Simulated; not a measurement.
Records of electronic-structure calculations.

**Lattice dynamics of LiTaS3 (model cell, started as cubic perovskite with Ta in the octahedra)**

It takes space group Pm-3m (No. 221, cubic). The conventional cell has a = 4.770 Å, b = 4.770 Å, c = 4.770 Å, α = 90.00°, β = 90.00°, γ = 90.00°. Li has 12 S at 3.37 Å nearest. Nearest to Ta lie 6 S at 2.39 Å. Nearest to S lie 2 Ta at 2.39 Å. Farther neighbours and most contacts between anions are not listed.

- method: DFT PBEsol, scalar-relativistic, plane waves, PAW; PAW set soft_1
- program: unnamed code
- settings of one run: cutoff 420 eV, 8×8×8 k-mesh, 2×2×2 q-mesh, Methfessel-Paxton occupations, smearing width 0.2 eV, PAW set soft 1
- cost: 2 runs, 82 s in all on 8 threads of Arm Neoverse V2, shared host (the runs of this entry)
- notes: The structure was built from a prototype and need not be the compound’s stable phase. The program’s warnings: eigensolver not converged and vibrations at or below zero. With no gap, or one that is small against the smearing, the frequencies hang on the k mesh and the smearing, most of all near Kohn anomalies. Spin-orbit coupling is left out, which can matter for the heavy elements here. The PAW files were made for PBE and serve the other functionals too. A phonon run warned that its eigensolver left some bands unconverged in a pass. The starting cell was built on a prototype and not taken from a measurement, so the phase need not exist. These are harmonic frequencies at zero temperature: anharmonic shifts, linewidths and thermal expansion are left out.
- space group (within 0.01 Å): Pm-3m
- volume per atom: 21.7 Å³
- electronic character: no gap on this mesh
- highest optical mode at the zone centre (no LO-TO term): 363 cm⁻¹
- lowest optical zone-centre mode: -177 cm⁻¹
- lowest mode on the q mesh (acoustic modes at Γ apart): -177 cm⁻¹
- highest frequency on the path or at a solved wavevector: 516 cm⁻¹
- imaginary modes on the 2×2×2 q mesh: yes

Modes are clearly imaginary (beyond 10i cm⁻¹) at 4 of the 4 irreducible wavevectors, most at Γ (176.6i cm⁻¹), so this structure is not a minimum of the energy. The optical modes at Γ span -177 to 363 cm⁻¹ (negative means imaginary).

[Hosts, paths, dates, database ids (printed as entryN), source tags and the programs' standing remarks are cut or masked in the printed files.]
